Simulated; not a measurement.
## Li(100) with 4 layers of random Li-Ta, 2x2: scattering by chemical disorder

How strongly does chemical disorder scatter in Li(100) with 4 layers of random Li-Ta, 2x2?

Program: an electronic-structure code. Level of theory: plane-wave DFT, PBE, PAW files; ballistic transport by layer matching (Landauer), zero bias; PAW set soft_1. Results are calculated unless marked as measured.

Report form: the programs' logs are mostly left out.

### Step 1. The structure

The cell holds 56 atoms: 44 Li and 12 Ta. Cell: a = 7.020 Å, b = 7.020 Å, c = 24.570 Å, α = 90.0°, β = 90.0°, γ = 90.0°. It derives from Li. Regions: lead, 40 atoms (40 Li); scattering region, 16 atoms (12 Ta and 4 Li). The structure is stacked along c, and the current runs across the ab planes.

### Step 2. With 4 alloy layers

In 4 layers a share of 0.75 of the sites is given to Ta at random. The layers about the cell's end stay perfect and serve as the lead. Energies from -0.05 to 0.05 eV in steps of 0.05 eV are too few for the program's thermal sum, so it prints no conductance; for a metal the transmission near the Fermi level serves, at a fraction of the cost.

File input.yaml:

```yaml
crystal:
  lattice:
    - [7.02, 0.0, 0.0]
    - [0.0, 7.02, 0.0]
    - [0.0, 0.0, 24.57]
  atoms:
    - { symbol: Li, position: [0.0, 0.0, 0.0357142857] }
    - { symbol: Li, position: [0.0, 0.5, 0.0357142857] }
    - { symbol: Li, position: [0.5, 0.0, 0.0357142857] }
    - { symbol: Li, position: [0.5, 0.5, 0.0357142857] }
    - { symbol: Li, position: [0.25, 0.25, 0.1071428571] }
    - { symbol: Li, position: [0.25, 0.75, 0.1071428571] }
    - { symbol: Li, position: [0.75, 0.25, 0.1071428571] }
    - { symbol: Li, position: [0.75, 0.75, 0.1071428571] }
[... 44 atom lines left out ...]
    - { symbol: Li, position: [0.25, 0.25, 0.9642857143] }
    - { symbol: Li, position: [0.25, 0.75, 0.9642857143] }
    - { symbol: Li, position: [0.75, 0.25, 0.9642857143] }
    - { symbol: Li, position: [0.75, 0.75, 0.9642857143] }
kpoints:
  mp_grid: { grid: [3, 3, 1] }
hamiltonian:
  xc: pbe
  pseudopotentials: { kind: paw, paw: { folder: soft_1 } }
scf:
  occupations: { method: fermi_dirac, width: 0.1 }
output:
  transmission: { leads: [[0, 4]], kmesh: [6, 6], e_range: [-0.05, 0.05], de: 0.05 }
  write_potential: true
  write_density: true
  volumetric_format: npy
```

The run is started by

```
> dft run input.yaml --threads 4 --pin off --max-ram 15360MiB --backend cpu --events-out ev --progress --plain --runs-dir out
```

Wall time 6.2 min (4 threads of Arm Neoverse V2, shared host); peak memory 4.5 GiB.

Numbers from this step:

* free energy: -128189.9615 eV
* energy at zero smearing: -128189.3076 eV
* Fermi energy: 3.770 eV
* cell area: 49.28 Å²
* transmission per spin nearest the Fermi level: 2.108
* open channels per spin nearest the Fermi level: 4.917
* step of the lead's potential: 14.6 meV

Per spin. Transmission, zone mean against energy, zero at the Fermi level:

```tsv
energy (eV)	transmission, zone mean
-0.0500	2.14
0.0000	2.11
0.0500	2.06
```

Per spin. Open channels, zone mean, lead against energy, zero at the Fermi level:

```tsv
energy (eV)	open channels, zone mean, lead
-0.0500	4.69
0.0000	4.92
0.0500	4.92
```

Transmission over k1 and k2. At 0.0000 eV from the Fermi level.

Values, 6 rows by 6 columns:
```
2.00 1.83 2.37 2.71 1.71 2.04
0.94 2.37 3.02 1.81 3.59 1.71
2.27 2.71 1.81 2.02 1.81 2.71
0.94 1.71 3.59 1.81 3.02 2.37
2.00 2.04 1.71 2.71 2.37 1.83
2.24 2.00 0.94 2.27 0.94 2.00
```
Columns: k1 (b1) from -0.5 to 0.333; rows upwards: k2 (b2) from -0.5 to 0.333.

Open channels over k1 and k2. At 0.0000 eV from the Fermi level.

Values, 6 rows by 6 columns:
```
4.00 4.00 5.00 6.00 5.00 4.00
4.00 5.00 6.00 5.00 6.00 5.00
6.00 6.00 5.00 5.00 5.00 6.00
4.00 5.00 6.00 5.00 6.00 5.00
4.00 4.00 5.00 6.00 5.00 4.00
4.00 4.00 4.00 6.00 4.00 4.00
```
Columns: k1 (b1) from -0.5 to 0.333; rows upwards: k2 (b2) from -0.5 to 0.333.

Over the solved energies the transmission per spin lies between 2.06 and 2.14, out of 4.84 channels of the lead on average (up to 4.92).

### Step 3. With 8 alloy layers

In 8 layers a share of 0.75 of the sites is given to Ta at random. A fresh draw is used; the growth of the resistance with length is what counts.

System of this step: Li(100) with 8 layers of random Li-Ta, 2x2. The cell holds 72 atoms: 48 Li and 24 Ta. Its edges and angles: a = 7.020 Å, b = 7.020 Å, c = 31.590 Å, α = 90.0°, β = 90.0°, γ = 90.0°. It derives from Li. Regions: lead, 40 atoms (40 Li); scattering region, 32 atoms (8 Li and 24 Ta). The structure is stacked along c, and the current runs across the ab planes.

File input.yaml:

```yaml
crystal:
  lattice:
    - [7.02, 0.0, 0.0]
    - [0.0, 7.02, 0.0]
    - [0.0, 0.0, 31.59]
  atoms:
    - { symbol: Li, position: [0.0, 0.0, 0.0277777778] }
    - { symbol: Li, position: [0.0, 0.5, 0.0277777778] }
    - { symbol: Li, position: [0.5, 0.0, 0.0277777778] }
    - { symbol: Li, position: [0.5, 0.5, 0.0277777778] }
    - { symbol: Li, position: [0.25, 0.25, 0.0833333333] }
    - { symbol: Li, position: [0.25, 0.75, 0.0833333333] }
    - { symbol: Li, position: [0.75, 0.25, 0.0833333333] }
    - { symbol: Li, position: [0.75, 0.75, 0.0833333333] }
[... 60 atom lines left out ...]
    - { symbol: Li, position: [0.25, 0.25, 0.9722222222] }
    - { symbol: Li, position: [0.25, 0.75, 0.9722222222] }
    - { symbol: Li, position: [0.75, 0.25, 0.9722222222] }
    - { symbol: Li, position: [0.75, 0.75, 0.9722222222] }
kpoints:
  mp_grid: { grid: [3, 3, 1] }
hamiltonian:
  xc: pbe
  pseudopotentials: { kind: paw, paw: { folder: soft_1 } }
scf:
  occupations: { method: fermi_dirac, width: 0.1 }
output:
  transmission: { leads: [[0, 4]], kmesh: [6, 6], e_range: [-0.05, 0.05], de: 0.05 }
  write_potential: true
  write_density: true
  volumetric_format: npy
```

The job ended after 11 min (4 threads; peak memory 8 GiB; 44 min of CPU time).

This step gave:

* free energy: -248198.7856 eV
* energy at zero smearing: -248197.7311 eV
* Fermi energy: 5.468 eV
* transmission per spin nearest the Fermi level: 1.605
* step of the lead's potential: 19.3 meV

Per spin. Table of transmission, zone mean by energy, zero at the Fermi level:

```tsv
energy (eV)	transmission, zone mean
-0.0500	1.60
0.0000	1.60
0.0500	1.58
```

Over the solved energies the transmission per spin lies between 1.58 and 1.60, out of 4.84 channels of the lead on average (up to 4.92).

### Step 4. With 12 alloy layers

In 12 layers a share of 0.75 of the sites is given to Ta at random. A fresh draw is used; the growth of the resistance with length is what counts.

System of this step: Li(100) with 12 layers of random Li-Ta, 2x2. The cell holds 88 atoms: 52 Li and 36 Ta. Cell: a = 7.020 Å, b = 7.020 Å, c = 38.610 Å, α = 90.0°, β = 90.0°, γ = 90.0°. It derives from Li. Regions: lead, 40 atoms (40 Li); scattering region, 48 atoms (36 Ta and 12 Li). The structure is stacked along c, and the current runs across the ab planes.

File input.yaml:

```yaml
crystal:
  lattice:
    - [7.02, 0.0, 0.0]
    - [0.0, 7.02, 0.0]
    - [0.0, 0.0, 38.61]
  atoms:
    - { symbol: Li, position: [0.0, 0.0, 0.0227272727] }
    - { symbol: Li, position: [0.0, 0.5, 0.0227272727] }
    - { symbol: Li, position: [0.5, 0.0, 0.0227272727] }
    - { symbol: Li, position: [0.5, 0.5, 0.0227272727] }
    - { symbol: Li, position: [0.25, 0.25, 0.0681818182] }
    - { symbol: Li, position: [0.25, 0.75, 0.0681818182] }
    - { symbol: Li, position: [0.75, 0.25, 0.0681818182] }
    - { symbol: Li, position: [0.75, 0.75, 0.0681818182] }
[... 76 atom lines left out ...]
    - { symbol: Li, position: [0.25, 0.25, 0.9772727273] }
    - { symbol: Li, position: [0.25, 0.75, 0.9772727273] }
    - { symbol: Li, position: [0.75, 0.25, 0.9772727273] }
    - { symbol: Li, position: [0.75, 0.75, 0.9772727273] }
kpoints:
  mp_grid: { grid: [3, 3, 1] }
hamiltonian:
  xc: pbe
  pseudopotentials: { kind: paw, paw: { folder: soft_1 } }
scf:
  occupations: { method: fermi_dirac, width: 0.1 }
output:
  transmission: { leads: [[0, 4]], kmesh: [6, 6], e_range: [-0.05, 0.05], de: 0.05 }
  write_potential: true
  write_density: true
  volumetric_format: npy
```

Run time: 17 min. Hardware: 4 threads; peak memory 9.7 GiB.

This step gave:

```yaml
free_energy: -368204.9937 eV
energy_at_zero_smearing: -368203.5127 eV
fermi_energy: 6.545 eV
transmission_per_spin_nearest_the_fermi_level: 1.144
step_of_the_lead_s_potential: 15 meV
```

Per spin. Transmission, zone mean against energy, zero at the Fermi level:

```tsv
energy (eV)	transmission, zone mean
-0.0500	1.13
0.0000	1.14
0.0500	1.19
```

Over the solved energies the transmission per spin lies between 1.13 and 1.19, out of 4.84 channels of the lead on average (up to 4.92).

### Step 5. Resistance against length

This step: plane-wave DFT, PBE, PAW files; ballistic transport by layer matching (Landauer), zero bias; residual resistivity from the slope of the area resistance, atoms on the host's lattice; PAW set soft_1.

Numbers from this step:

* resistivity: 176.8 µΩ cm
* intercept: 0.3758 fΩ m²
* scatter about the fit: 0.1335 fΩ m²

Resistance, by row:

```tsv
run	length (Å)	T	channels N	RA (fΩ m²)
n4	7.02	2.103	4.843	1.711
n8	14.04	1.597	4.843	2.669
n12	21.06	1.155	4.843	4.193
```

The area resistance by length of the alloy:

```tsv
length of the alloy (Å)	area resistance (fΩ m²)
7.02	1.71
14.04	2.67
21.06	4.19
```

The area resistance goes from 1.7 to 4.2 fΩ m² between 7.0 and 21.1 Å, a slope of 177 µΩ cm.

By hand from the end points: (4.193 − 1.711) fΩ m² / (21.06 − 7.02) Å = 177 µΩ cm, since 1 fΩ m² per Å is 1000 µΩ cm.

### Step 6. Summary of results

- resistivity from the slope: 177 µΩ cm
- area resistance over 7.02 Å: 1.71 fΩ m²
- area resistance over 14.0 Å: 2.67 fΩ m²
- area resistance over 21.1 Å: 4.19 fΩ m²

**Reading.** The slope gives 177 µΩ cm. The points scatter by 0.13 fΩ m² about the line, with one random draw a length in a 2x2 cell, so the slope is a rough value. Read with a model of isotropic scattering on a spherical Fermi surface and the lead's 0.76×10¹⁵ S/m², this slope means a mean free path near 5.6 Å (a rough figure, since the alloy's own channel count differs); over these lengths the model's slope is within 3 % of its bulk resistivity, though a free path of a few ångströms strains the picture. The atoms sit on the host's lattice, so scattering by size misfit is left out. Spin-orbit coupling is left out, which matters for Ta.

[Logs are printed without paths, hosts, clocks, repeated set-up lines and the standing remarks that a program may print on its own settings, such as how far it seeks lower states.]

[Hosts, paths, dates, database ids (printed as entryN), source tags and the programs' standing remarks are cut or masked in the printed files.]
